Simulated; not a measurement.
# C on Ca(110): change of the work function, part 3 of 5

How does C on the longbridge site change the work function of Ca(110) as the layer fills?

Plane-wave DFT, PBE, built-in PAW (the session's first sound run).

So far, work function, upper face (eV): step 2 (the clean slab) 2.83; step 3 (46 atoms, coverage 0.111 ML, cell 3x3) 2.75.

In doubt: Bader basins on short bonds can need a finer grid, which would bear on Bader charges.

### 4. Adsorbate added, k-mesh 3×4×1, coverage 0.25 ML

System of this step: Ca20C (C/Ca(110)). The cell holds 21 atoms: 20 Ca and 1 C. Its edges and angles: a = 11.160 Å, b = 7.891 Å, c = 26.173 Å, α = 90.0°, β = 90.0°, γ = 90.0°. Vacuum lies along c.

Another coverage, to see how the dipoles act on each other as their distance changes.

input.yaml reads:

```yaml
crystal:
  lattice:
    - [11.16, 0.0, 0.0]
    - [0.0, 7.891311678, 0.0]
    - [0.0, 0.0, 26.1727890428]
  atoms:
    - { symbol: Ca, position: [0.0, 0.0, 0.3438685875] }
    - { symbol: Ca, position: [0.25, 0.25, 0.4192456486] }
    - { symbol: Ca, position: [0.0, 0.0, 0.4915051857] }
    - { symbol: Ca, position: [0.25, 0.25, 0.5654441803] }
    - { symbol: Ca, position: [0.0, 0.0, 0.637027602] }
    - { symbol: Ca, position: [0.0, 0.5, 0.3438685875] }
    - { symbol: Ca, position: [0.25, 0.75, 0.4192456486] }
    - { symbol: Ca, position: [0.0, 0.5, 0.4915051857] }
    - { symbol: Ca, position: [0.25, 0.75, 0.5654441803] }
    - { symbol: Ca, position: [0.0, 0.5, 0.637027602] }
    - { symbol: Ca, position: [0.5, 0.0, 0.3438685875] }
    - { symbol: Ca, position: [0.75, 0.25, 0.4192456486] }
    - { symbol: Ca, position: [0.5, 0.0, 0.4915051857] }
    - { symbol: Ca, position: [0.75, 0.25, 0.5654441803] }
    - { symbol: Ca, position: [0.5, 0.0, 0.637027602] }
    - { symbol: Ca, position: [0.5, 0.5, 0.3438685875] }
    - { symbol: Ca, position: [0.75, 0.75, 0.4192456486] }
    - { symbol: Ca, position: [0.5, 0.5, 0.4915051857] }
    - { symbol: Ca, position: [0.75, 0.75, 0.5654441803] }
    - { symbol: Ca, position: [0.5, 0.5, 0.637027602] }
    - { symbol: C, position: [0.25, 0.0, 0.6561314125] }
kpoints:
  mp_grid: { grid: [3, 4, 1] }
hamiltonian:
  xc: pbe
scf:
  occupations: { method: fermi_dirac, width: 0.1 }
  convergence: { dr2_threshold: 1.0e-08 }
efield:
  axis: 3
  dipole_correction: true
  ramp_position: 0.97
  ramp_width: 0.06
relax:
  f_tol: 0.02
  max_steps: 60
  constraints: [{ sites: [0, 1, 5, 6, 10, 11, 15, 16] }]
output:
  bader: true
  dos: { projected: true, e_range: [-8, 4] }
  write_potential: true
  write_density: true
  volumetric_format: npy
  elf: true
```

The run is started by

```
> dft run input.yaml --threads 4 --pin off --max-ram 12288MiB --backend cpu --events-out ev --progress --plain --runs-dir out
```

Numbers of over 12 decimals in the logs are rounded to 6 here.

What it wrote:

```text
[...]
Crystal: 21 atoms, lattice volume = 2304.960 Å³
Basis set: ecut = 420 eV, 45057 PW (Γ), exchange–correlation on 150×108×360 points (8 copies of the dense FFT grid, shifted against one another)
Bands: 123, of which v1, the nominal top of the filled ones, is band 102 counted from 1 (101 counted from 0)
Symmetry: 4 space group operations
[...]
k-points: 6 of 12
[...]
SCF iter   1: F=—  HF=-36579.242766 eV  |F-HF|=—  |Δ(HF+E_count)|=         —  Δρ=1.57e-3  dr2=1.43e0  ethr=1.77e-3  p=-0.277 e·Å  D=-2.18e-2 V/Å  ΔV_dip=0.57 eV  dr2_dipole=3.77e-1  V_vac-E_F(+/−)=3.09/2.52 eV  ⟨swp⟩=18.7  Hψ=5195  notcnv=0
[...]
SCF iter  10: F=-36579.183025 eV  HF=-36579.183025 eV  |F-HF|=4.37e-10  |Δ(HF+E_count)|=   4.21e-7  Δρ=1.86e-7  dr2=3.05e-9  ethr=4.90e-12  p=-0.149 e·Å  D=-1.17e-2 V/Å  ΔV_dip=0.31 eV  dr2_dipole=1.44e-10  V_vac-E_F(+/−)=3.11/2.81 eV  ⟨swp⟩=26.3  Hψ=6649  notcnv=0
SCF 1 converged in 10 iterations: F = -36579.183025 eV  dr2 = 3.05e-9
  Residual-converged pass: ⟨swp⟩=1.2  Hψ=763  notcnv=0  max |occ|·‖R‖ = 7.0e-9 eV (tolerance 1.0e-8 eV)  dr2=3.05e-9  dr2_onsite=3.51e-11  max |Δocc| = 1.6e-12
[...]
relax step   1: F+E_penalty+E_count = -36579.18302462 eV  Δ(F+E_penalty+E_count) = +0.000e0 eV  max|allowed force component| = 1.917e0 eV/Å  Δτ_max = 0.0000 Å  (10 SCF iters, accepted)
[...]
SCF iter  10: F=-36579.950293 eV  HF=-36579.950293 eV  |F-HF|=4.37e-10  |Δ(HF+E_count)|=   7.61e-9  Δρ=1.87e-7  dr2=3.03e-9  ethr=4.90e-12  p=-0.105 e·Å  D=-8.23e-3 V/Å  ΔV_dip=0.22 eV  dr2_dipole=4.93e-10  V_vac-E_F(+/−)=3.02/2.80 eV  ⟨swp⟩=12.0  Hψ=5238  notcnv=0
SCF 2 converged in 10 iterations: F = -36579.950293 eV  dr2 = 3.03e-9
relax step   2: F+E_penalty+E_count = -36579.95029253 eV  Δ(F+E_penalty+E_count) = -7.673e-1 eV  max|allowed force component| = 1.876e0 eV/Å  Δτ_max = 0.1992 Å  (10 SCF iters, accepted)
[...]
SCF iter  10: F=-36580.675632 eV  HF=-36580.675632 eV  |F-HF|=7.41e-9  |Δ(HF+E_count)|=   8.73e-9  Δρ=2.65e-7  dr2=9.36e-9  ethr=4.90e-12  p=-0.059 e·Å  D=-4.64e-3 V/Å  ΔV_dip=0.12 eV  dr2_dipole=2.90e-9  V_vac-E_F(+/−)=2.93/2.81 eV  ⟨swp⟩=10.2  Hψ=5396  notcnv=0
SCF 3 converged in 10 iterations: F = -36580.675632 eV  dr2 = 9.36e-9
relax step   3: F+E_penalty+E_count = -36580.67563235 eV  Δ(F+E_penalty+E_count) = -7.253e-1 eV  max|allowed force component| = 1.587e0 eV/Å  Δτ_max = 0.1967 Å  (10 SCF iters, accepted)
[...]
relax step   4: F+E_penalty+E_count = -36581.14409416 eV  Δ(F+E_penalty+E_count) = -4.685e-1 eV  max|allowed force component| = 8.329e-1 eV/Å  Δτ_max = 0.1974 Å  (10 SCF iters, accepted)
[...]
relax step   5: F+E_penalty+E_count = -36581.40077173 eV  Δ(F+E_penalty+E_count) = -2.567e-1 eV  max|allowed force component| = 3.756e-1 eV/Å  Δτ_max = 0.1946 Å  (9 SCF iters, accepted)
[...]
relax step   6: F+E_penalty+E_count = -36581.48734305 eV  Δ(F+E_penalty+E_count) = -8.657e-2 eV  max|allowed force component| = 2.904e-1 eV/Å  Δτ_max = 0.1949 Å  (9 SCF iters, accepted)
[...]
relax step   7: F+E_penalty+E_count = -36581.53682982 eV  Δ(F+E_penalty+E_count) = -4.949e-2 eV  max|allowed force component| = 1.172e-1 eV/Å  Δτ_max = 0.2000 Å  (10 SCF iters, accepted)
[...]
relax step   8: F+E_penalty+E_count = -36581.54462381 eV  Δ(F+E_penalty+E_count) = -7.794e-3 eV  max|allowed force component| = 1.765e-2 eV/Å  Δτ_max = 0.1039 Å  (9 SCF iters, accepted)
SCF iter   1: F=—  HF=-36581.546779 eV  |F-HF|=—  |Δ(HF+E_count)|=         —  Δρ=3.55e-4  dr2=8.25e-3  ethr=7.82e-5  p=0.074 e·Å  D=5.83e-3 V/Å  ΔV_dip=-0.15 eV  dr2_dipole=5.05e-4  V_vac-E_F(+/−)=2.65/2.81 eV  ⟨swp⟩=3.3  Hψ=1338  notcnv=0
[...]
SCF iter   9: F=-36581.545207 eV  HF=-36581.545207 eV  |F-HF|=2.55e-10  |Δ(HF+E_count)|=  9.68e-10  Δρ=9.43e-8  dr2=1.00e-9  ethr=4.90e-12  p=0.073 e·Å  D=5.74e-3 V/Å  ΔV_dip=-0.15 eV  dr2_dipole=1.78e-10  V_vac-E_F(+/−)=2.65/2.80 eV  ⟨swp⟩=10.2  Hψ=4467  notcnv=0
SCF 9 converged in 9 iterations: F = -36581.545207 eV  dr2 = 1.00e-9
relax step   9: F+E_penalty+E_count = -36581.54520684 eV  Δ(F+E_penalty+E_count) = -5.830e-4 eV  max|allowed force component| = 1.714e-2 eV/Å  Δτ_max = 0.0221 Å  (9 SCF iters, accepted)
[...]
SCF converged after 9 iterations
Free energy (F): -36581.545207 eV
[...]
Internal energy: -36580.668565 eV  (E = F + TS)
E sigma→0 (E₀):  -36581.106886 eV
Entropy (-TS):   -0.876642 eV (-41.745 meV/atom)
Fermi energy:    0.191356 eV
Dipole field:    D = 0.005747 V/Å  (p = 0.073205 e·Å, saw-weighted, corrected)
Work function:   Φ+ = 2.6542 eV   Φ− = 2.8046 eV
[...]
--- Forces (eV/Å), atoms counted from 1 ---
  atom   1  Ca     0.00353776     0.00000000     0.13269867
  atom   2  Ca     0.00000000     0.04746949    -0.15820915
  atom   3  Ca     0.00615246     0.00000000    -0.00079736
  atom   4  Ca     0.00000000    -0.01552987     0.00034513
  atom   5  Ca    -0.01073238     0.00000000     0.00749388
  atom   6  Ca    -0.00920024     0.00000000     0.07279292
  atom   7  Ca     0.00000000    -0.04746949    -0.15820915
  atom   8  Ca    -0.00082108     0.00000000     0.00121844
  atom   9  Ca     0.00000000     0.01552987     0.00034513
  atom  10  Ca    -0.00673333     0.00000000     0.00161655
  atom  11  Ca    -0.00353776     0.00000000     0.13269867
  atom  12  Ca     0.00000000    -0.07290780    -0.04731829
  atom  13  Ca    -0.00615246     0.00000000    -0.00079736
  atom  14  Ca     0.00000000     0.00337966    -0.00128247
  atom  15  Ca     0.01073238     0.00000000     0.00749388
  atom  16  Ca     0.00920024     0.00000000     0.07279292
  atom  17  Ca     0.00000000     0.07290780    -0.04731829
  atom  18  Ca     0.00082108     0.00000000     0.00121844
  atom  19  Ca     0.00000000    -0.00337966    -0.00128247
  atom  20  Ca     0.00673333     0.00000000     0.00161655
  atom  21  C      0.00000000     0.00000000    -0.01713747
  max |Σ_I F_I| component: 2.08e-5 eV/Å
--- Band table (eV; the first three rows and the last of 6) ---
  k-point 0: bands = [... 98 lower, -0.1592, 0.0111, 0.0172, 0.1507, 0.1809, 0.2165, 0.2681, 0.3850, ... 17 higher]
  k-point 1: bands = [... 98 lower, -0.0984, 0.0271, 0.1282, 0.1935, 0.2328, 0.3267, 0.4817, 0.5497, ... 17 higher]
  k-point 2: bands = [... 98 lower, -0.2147, 0.0841, 0.1010, 0.3041, 0.3103, 0.3746, 0.3869, 0.5526, ... 17 higher]
  k-point 5: bands = [... 98 lower, -0.1513, 0.0752, 0.0846, 0.1997, 0.2130, 0.3839, 0.4138, 0.4787, ... 17 higher]
--- Relaxed structure (9 steps of the walk, 9 accepted, 0 SCFs on fresh bases) ---
  F+E_penalty+E_count = -36581.54520684 eV   max|allowed force component| = 1.714e-2 eV/Å
  atoms:
    - { symbol: Ca, position: [0.0, 0.0, 0.3438685875] }
    - { symbol: Ca, position: [0.25, 0.25, 0.4192456486] }
    - { symbol: Ca, position: [0.00310665, 0.0, 0.494387] }
    - { symbol: Ca, position: [0.25, 0.257715, 0.564537] }
    - { symbol: Ca, position: [0.059963, 0.0, 0.640122] }
    - { symbol: Ca, position: [0.0, 0.5, 0.3438685875] }
    - { symbol: Ca, position: [0.25, 0.75, 0.4192456486] }
    - { symbol: Ca, position: [-0.00668971, 0.5, 0.490729] }
    - { symbol: Ca, position: [0.25, 0.742285, 0.564537] }
    - { symbol: Ca, position: [-0.014749, 0.5, 0.637641] }
    - { symbol: Ca, position: [0.5, 0.0, 0.3438685875] }
    - { symbol: Ca, position: [0.750000, 0.25, 0.4192456486] }
    - { symbol: Ca, position: [0.496893, 0.0, 0.494387] }
    - { symbol: Ca, position: [0.750000, 0.243082, 0.567547] }
    - { symbol: Ca, position: [0.440037, 0.0, 0.640122] }
    - { symbol: Ca, position: [0.5, 0.5, 0.3438685875] }
    - { symbol: Ca, position: [0.750000, 0.75, 0.4192456486] }
    - { symbol: Ca, position: [0.506690, 0.5, 0.490729] }
    - { symbol: Ca, position: [0.750000, 0.756918, 0.567547] }
    - { symbol: Ca, position: [0.514749, 0.5, 0.637641] }
    - { symbol: C, position: [0.25, 0.0, 0.606124] }
--- Bader charges: 21 sites ---
  site symbol  charge [e]  shift [e]
     0     Ca     -0.2688     0.0000
     1     Ca      0.0190     0.0000
     2     Ca      0.2193     0.0000
     3     Ca      0.9249     0.0004
     4     Ca      0.9196     0.0005
     5     Ca     -0.3871     0.0000
     6     Ca      0.0190     0.0000
     7     Ca      0.2102     0.0000
     8     Ca      0.9249     0.0004
     9     Ca     -0.7522     0.0000
    10     Ca     -0.2688     0.0000
    11     Ca      0.2474     0.0000
    12     Ca      0.2193     0.0000
    13     Ca      0.0665     0.0000
    14     Ca      0.9195     0.0005
    15     Ca     -0.3871     0.0000
    16     Ca      0.2475     0.0000
    17     Ca      0.2102     0.0000
    18     Ca      0.0665     0.0000
    19     Ca     -0.7522     0.0000
    20      C     -2.3976     0.0018
  estimated error of the sums over rays = 6.0e-4 e
```

Run time: 7.3 min. Hardware: 4 threads of Arm Neoverse V2, shared host; peak memory 5.6 GiB.

Relaxation path:

```csv
step,energy less that of the first step (eV),largest force component (eV/Å)
1,0.0000,1.9166
2,-0.7673,1.8763
3,-1.4926,1.5873
4,-1.9611,0.8329
5,-2.2177,0.3756
6,-2.3043,0.2904
7,-2.3538,0.1172
8,-2.3616,0.0176
9,-2.3622,0.0171
```

The run keeps the 4 symmetry operations that it works with, so distortions that break them were not tested.

The atoms that moved most (Å):

```csv
atom,dx,dy,dz,length
C21,0.000,0.000,-1.309,1.309
Ca15,-0.669,0.000,0.081,0.674
Ca5,0.669,0.000,0.081,0.674
Ca20,0.165,0.000,0.016,0.165
Ca10,-0.165,0.000,0.016,0.165
Ca13,-0.035,0.000,0.075,0.083
Ca3,0.035,0.000,0.075,0.083
Ca19,0.000,0.055,0.055,0.078
```

The relaxed structure:

```xyz
21
Lattice="11.1600 0.0000 0.0000 0.0000 7.8913 0.0000 0.0000 0.0000 26.1728" Properties=species:S:1:pos:R:3
Ca    0.0000    0.0000    9.0000
Ca    2.7900    1.9728   10.9728
Ca    0.0347    0.0000   12.9395
Ca    2.7900    2.0337   14.7755
Ca    0.6692    0.0000   16.7538
Ca    0.0000    3.9457    9.0000
Ca    2.7900    5.9185   10.9728
Ca   -0.0747    3.9457   12.8437
Ca    2.7900    5.8576   14.7755
Ca   -0.1646    3.9457   16.6888
Ca    5.5800    0.0000    9.0000
Ca    8.3700    1.9728   10.9728
Ca    5.5453    0.0000   12.9395
Ca    8.3700    1.9182   14.8543
Ca    4.9108    0.0000   16.7538
Ca    5.5800    3.9457    9.0000
Ca    8.3700    5.9185   10.9728
Ca    5.6547    3.9457   12.8437
Ca    8.3700    5.9731   14.8543
Ca    5.7446    3.9457   16.6888
C     2.7900    0.0000   15.8640
```

Numbers from this step:

| Quantity | Value |
| --- | --- |
| energy at zero smearing | -36581.1069 eV |
| work function, upper face | 2.654 eV |
| work function, lower face | 2.805 eV |
| dipole along the normal | 0.07321 e·Å |
| step between the vacuum levels | -0.1504 eV |

The density of states has structure finer than the step of the table below, so its rows give means over 0.2 eV, whole bins alone (the curve runs from -8 to 0.69 eV). Peaks (eV: height): -1.38: 42.6, -1.02: 50.4, -0.33: 61.3, 0.03: 43.9, 0.18: 46.5, 0.42: 45.9, 0.63: 68.1.

The density of states by energy, zero at the Fermi level; means over each step:

```csv
energy (eV),density of states (states/eV a cell)
-3.8,0
-3.6,1.40
-3.4,4.72
-3.2,2.52
-3.0,4.73
-2.8,6.08
-2.6,5.06
-2.4,7.30
-2.2,10.8
-2.0,7.64
-1.8,12.8
-1.6,11.9
-1.4,17.8
-1.2,19.7
-1.0,16.5
-0.8,15.3
-0.6,16.1
-0.4,23.4
-0.2,14.7
0.0,26.8
0.2,28.8
0.4,30.5
```

Projected DOS per atom over height of the atomic layer and energy from the Fermi level. Layers: Ca4 Ca4 Ca4 Ca4 C Ca4 from below.

Ten even steps from '_' (0.00 states/eV) to '@' (3.01 states/eV), each cell a mean:
```
________..__
______..::..
........==..
........**..
::..::..@@..
........@@..
........--..
............
____________
____..______
____________
____________
____________
____________
____________
____________
____________
____________
____________
____________
____________
____________
```
Columns: height of the atomic layer (Å) from 9 to 16.7 (not evenly spaced); rows upwards: energy from the Fermi level (eV) from -7.96 to 0.645.

ELF in the ca plane at fractional y = 0.000, with atoms of Ca and C within 0.2 Å of it. It is the smooth field of the valence electrons, not physical close to the nuclei.

Ten even steps from '0' (0.00) to '9' (0.85), each cell a mean:
```
00499996124204999951143113542001111000000000
10147862135411477511366420000012210000000000
21001111466641111114677754222222110000000000
33333346776665444466667766543221100000000000
23456777765566677776655665432211000000000000
23456777654556777776544555432110000000000000
23456777765566777776544555432110000000000000
34455677766666666676666666543211000000000000
32211124676654222245677765433221100000000000
20013321256521123112567642111122110000000000
10279984125312799730255211110001211000000000
00599997114205999961132026875100111000000000
00499996124204999961120179999400011000000000
10147862136411588620221289999400010000000000
21001111467641111002453147997200000000000000
33333346777765422234678753221000000000000000
34556777766677764334689988643221100000000000
23456777655567765334688327976532100000000000
23566777665667765334689658875432100000000000
34455677766677653334689986421111000000000000
33211124677764211124677433552000000000000000
20013321256521234201342169998300000000000000
10279984125312799840120289999500010000000000
00599997114205999961121169998300111000000000
```
Columns run along c (16.0 Å, from fractional 0.28 to 0.89 of the cell), rows up along a (11.2 Å). Atoms in or near the plane, at fractional coordinates: Ca at (0.34, 0.00), Ca at (0.49, 0.00), Ca at (0.64, 0.06), Ca at (0.34, 0.50), Ca at (0.49, 0.50), Ca at (0.64, 0.44), C at (0.61, 0.25).

Electrostatic potential energy in the ca plane at fractional y = 0.000, with atoms of Ca and C within 0.2 Å of it. With pseudopotentials it is smooth inside the atoms' cores, unlike the true potential.

Values in eV, 13 rows by 16 columns, each cell a mean:
```
 -3 -31 -24   0  -2 -30 -21   1   0  -6  -2   1   3   3   3   3
  1  -2  -1   2   2  -1   0   2   3   2   2   3   3   3   3   3
  3   3   3   2   2   3   3   2   2   3   3   3   3   3   3   3
  3   3   3   2   2   3   3   1   2   3   3   3   3   3   3   3
  2   0   1   2   2   1   1   2   3   3   3   3   3   3   3   3
 -2 -21 -16   1  -1 -20 -13   1   1  -2   0   2   3   3   3   3
 -4 -42 -35  -1  -4 -44 -32  -1  -5 -34 -15   0   2   3   3   3
 -1 -13 -10   1   0 -14  -9   1  -6 -45 -21   0   2   3   3   3
  2   1   2   2   2   1   2   3  -2  -7  -2   2   2   3   3   3
  3   3   3   2   2   3   3   3 -37 -14   3   3   3   3   3   3
  3   2   2   2   2   2   3   3  -9  -5   0   2   3   3   3   3
  0  -6  -4   2   1  -6  -4   2  -3 -36 -16   0   2   3   3   3
 -4 -38 -31   0  -3 -40 -29   0  -7 -44 -20   0   2   3   3   3
```
Columns run along c (16.0 Å, from fractional 0.28 to 0.89 of the cell; values clipped at the 3rd and 97th percentile), rows up along a (11.2 Å). Atoms in or near the plane, at fractional coordinates: Ca at (0.34, 0.00), Ca at (0.49, 0.00), Ca at (0.64, 0.06), Ca at (0.34, 0.50), Ca at (0.49, 0.50), Ca at (0.64, 0.44), C at (0.61, 0.25).

Valence density in the ca plane at fractional y = 0.000, with atoms of Ca and C within 0.2 Å of it. It is the smooth field of the valence electrons, not physical close to the nuclei.

Ten steps, logarithmic in the rise over the least value, from '0' (0.0 e/Å³) to '9' (6.4 e/Å³), each cell a mean:
```
01379985211114799742111123432100000000000000
00146653111112456421111111110000000000000000
00012211111111122111111100000000000000000000
00000111111111111111111100000000000000000000
00000011111111111111111100000000000000000000
00000011111111111111111100000000000000000000
00000011111111111111111100000000000000000000
00000111111111111111111100000000000000000000
00001111111111111111111100000000000000000000
00123331111111233211111110000000000000000000
00257864211113577631111111211000000000000000
01479986211114899852111135653100000000000000
01379985211114799852111268996310000000000000
00146653111112466521111369997310000000000000
00012211111111122111112257875200000000000000
00000111111111111111123444432100000000000000
00000011111111111111234665321000000000000000
00000011111111111111246676421000000000000000
00000011111111111111235666421000000000000000
00000111111111111111224554321000000000000000
00001111111111111111122345553100000000000000
00123331111111244311111258986300000000000000
00257864211113688641111369997310000000000000
01479986211114899852111257885200000000000000
```
Columns run along c (16.0 Å, from fractional 0.28 to 0.89 of the cell), rows up along a (11.2 Å). Atoms in or near the plane, at fractional coordinates: Ca at (0.34, 0.00), Ca at (0.49, 0.00), Ca at (0.64, 0.06), Ca at (0.34, 0.50), Ca at (0.49, 0.50), Ca at (0.64, 0.44), C at (0.61, 0.25).

The relaxation took 9 steps and lowered the energy by 2.4 eV; the largest force on the free atoms ends at 0.017 eV/Å.

By hand: a sheet of dipoles makes a step −p/(ε₀A) in the electron's potential. With e/ε₀ = 180.95 V·Å, p = 0.07321 e·Å and A = 88.07 Å², that is −180.95 × (0.07321) / 88.07 = -0.150 eV, and the two vacuum levels of the run differ by -0.150 eV.

The covered face has 2.65 eV, -0.18 eV against the clean one; the bare back face has moved by -0.02 eV, a measure of how thin the slab is. The added atoms end 0.9 Å under the highest substrate atom on average, so this is no overlayer any more.

(Part 3 of 5 ends here.)

[Logs are printed without paths, hosts, clocks, repeated set-up lines and the standing remarks that a program may print on its own settings, such as how far it seeks lower states.]

[Hosts, paths, dates, database ids (printed as entryN), source tags and the programs' standing remarks are cut or masked in the printed files.]

[Maps of the electrostatic potential energy from the program leave out the sawtooth potential of an applied field or a dipole correction, so their vacuum need not be flat; planar profiles and work functions include it.]

[The density of states shown here was stored with 400 of the rows of the run's finer table, so its peaks can read low, often by over a quarter, or be missed, and its means over a window can be off by a tenth or more.]
